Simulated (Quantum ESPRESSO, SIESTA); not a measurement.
# Deformation of the band gap of monoclinic ZrO2 under biaxial strain, QE, PBEsol

Calculated with Quantum ESPRESSO 7.5: PBEsol; plane waves, GBRV 1.5 ultrasoft, 50/300 Ry; k-mesh 4×4×4. The first two cell vectors are strained alike from typed lattice constants; the third vector's length and the atoms are relaxed. The gap is that between the highest filled and lowest empty Kohn-Sham level on the mesh. The typed cell isn't stress-free: at zero strain the reference's in-plane stress is -4.1 GPa, compression positive.

```
in-plane strain (%)  gap on the mesh (eV)
                 -4                 3.606
                 -3                 3.614
                 -2                 3.613
                 -1                     ?
                  0                  3.58
                 +1                 3.555
                 +2                 3.557
                 +3                 3.542
```

Task: Fit a second-order form in the logarithmic strain to the rows given and interpolate to the withheld row.

Worked fit:

With u = ln[(1 + ε)/(1 + ε0)], counted from the row at ε0 = +0 % where y0 = 3.58, a second-order form y = y0 + a u + b u² makes v = (y − y0)/u a line in u.

| u | v |
| --- | --- |
| -0.0408220 | -0.636912 |
| -0.0304592 | -1.11625 |
| -0.0202027 | -1.63344 |
| 0.00995033 | -2.51248 |
| 0.0198026 | -1.16146 |
| 0.0295588 | -1.28557 |

With n = 6: mean u = -0.00536202, mean v = -1.39102, Σ(u − ū)² = 0.0041947, Σ(u − ū)(v − v̄) = -0.037752. Slope b = -0.037752 / 0.0041947 = -8.9999; intercept a = v̄ − b ū = -1.4393.

At the withheld row u = -0.01005, v = a + b u = -1.349, and y = y0 + u v.

Prediction at -1: 3.594 eV. The run gave 3.596 eV, so the fit is low by 0.0024 eV (0.068 % of the value).

The first-order term, -1.44 eV per unit of ln(1 + ε), is the slope of the fitted parabola at ε0; it is a deformation potential only where one valley holds the gap over the whole range, and a kink or a flat stretch in the table makes it differ from the local slope. The second-order term makes up 6.7 % of v at the withheld row. Among the rows given, the largest miss of the fit is at -4, by 0.018 eV (25 % of the range of the table).

Limits: The nuclei are static. The DFT runs use Fermi–Dirac occupations of width 0.01 eV, and energies are free energies. The mesh holds the band edges only if they lie on it, and semilocal functionals put gaps under measured ones. The rows don't follow a smooth parabola (r.m.s. departure 10.3 % of their range), so v is no line in u and the first-order term is poorly fixed; a kink, the k-mesh or scatter of the relaxations can each do this.

Wall times in the study that this comes from, which may hold more runs than are used here (Quantum ESPRESSO's pw.x, PBEsol, ZrO2, 12 atoms, k-mesh 4×4×4), all on 2 MPI ranks of Intel Xeon at 2.80GHz (Skylake/Cascade Lake), shared host:

| run | runs | wall time |
| --- | --- | --- |
| cell relaxation | 8 | 8.7 to 25 min each |
| SCF | 8 | 1.8 to 2.1 min each |

[Logs are printed without paths, hosts, clocks, repeated set-up lines and the standing remarks that a program may print on its own settings, such as how far it seeks lower states.]

[Hosts, paths, dates, database ids (printed as entryN), source tags and the programs' standing remarks are cut or masked in the printed files.]
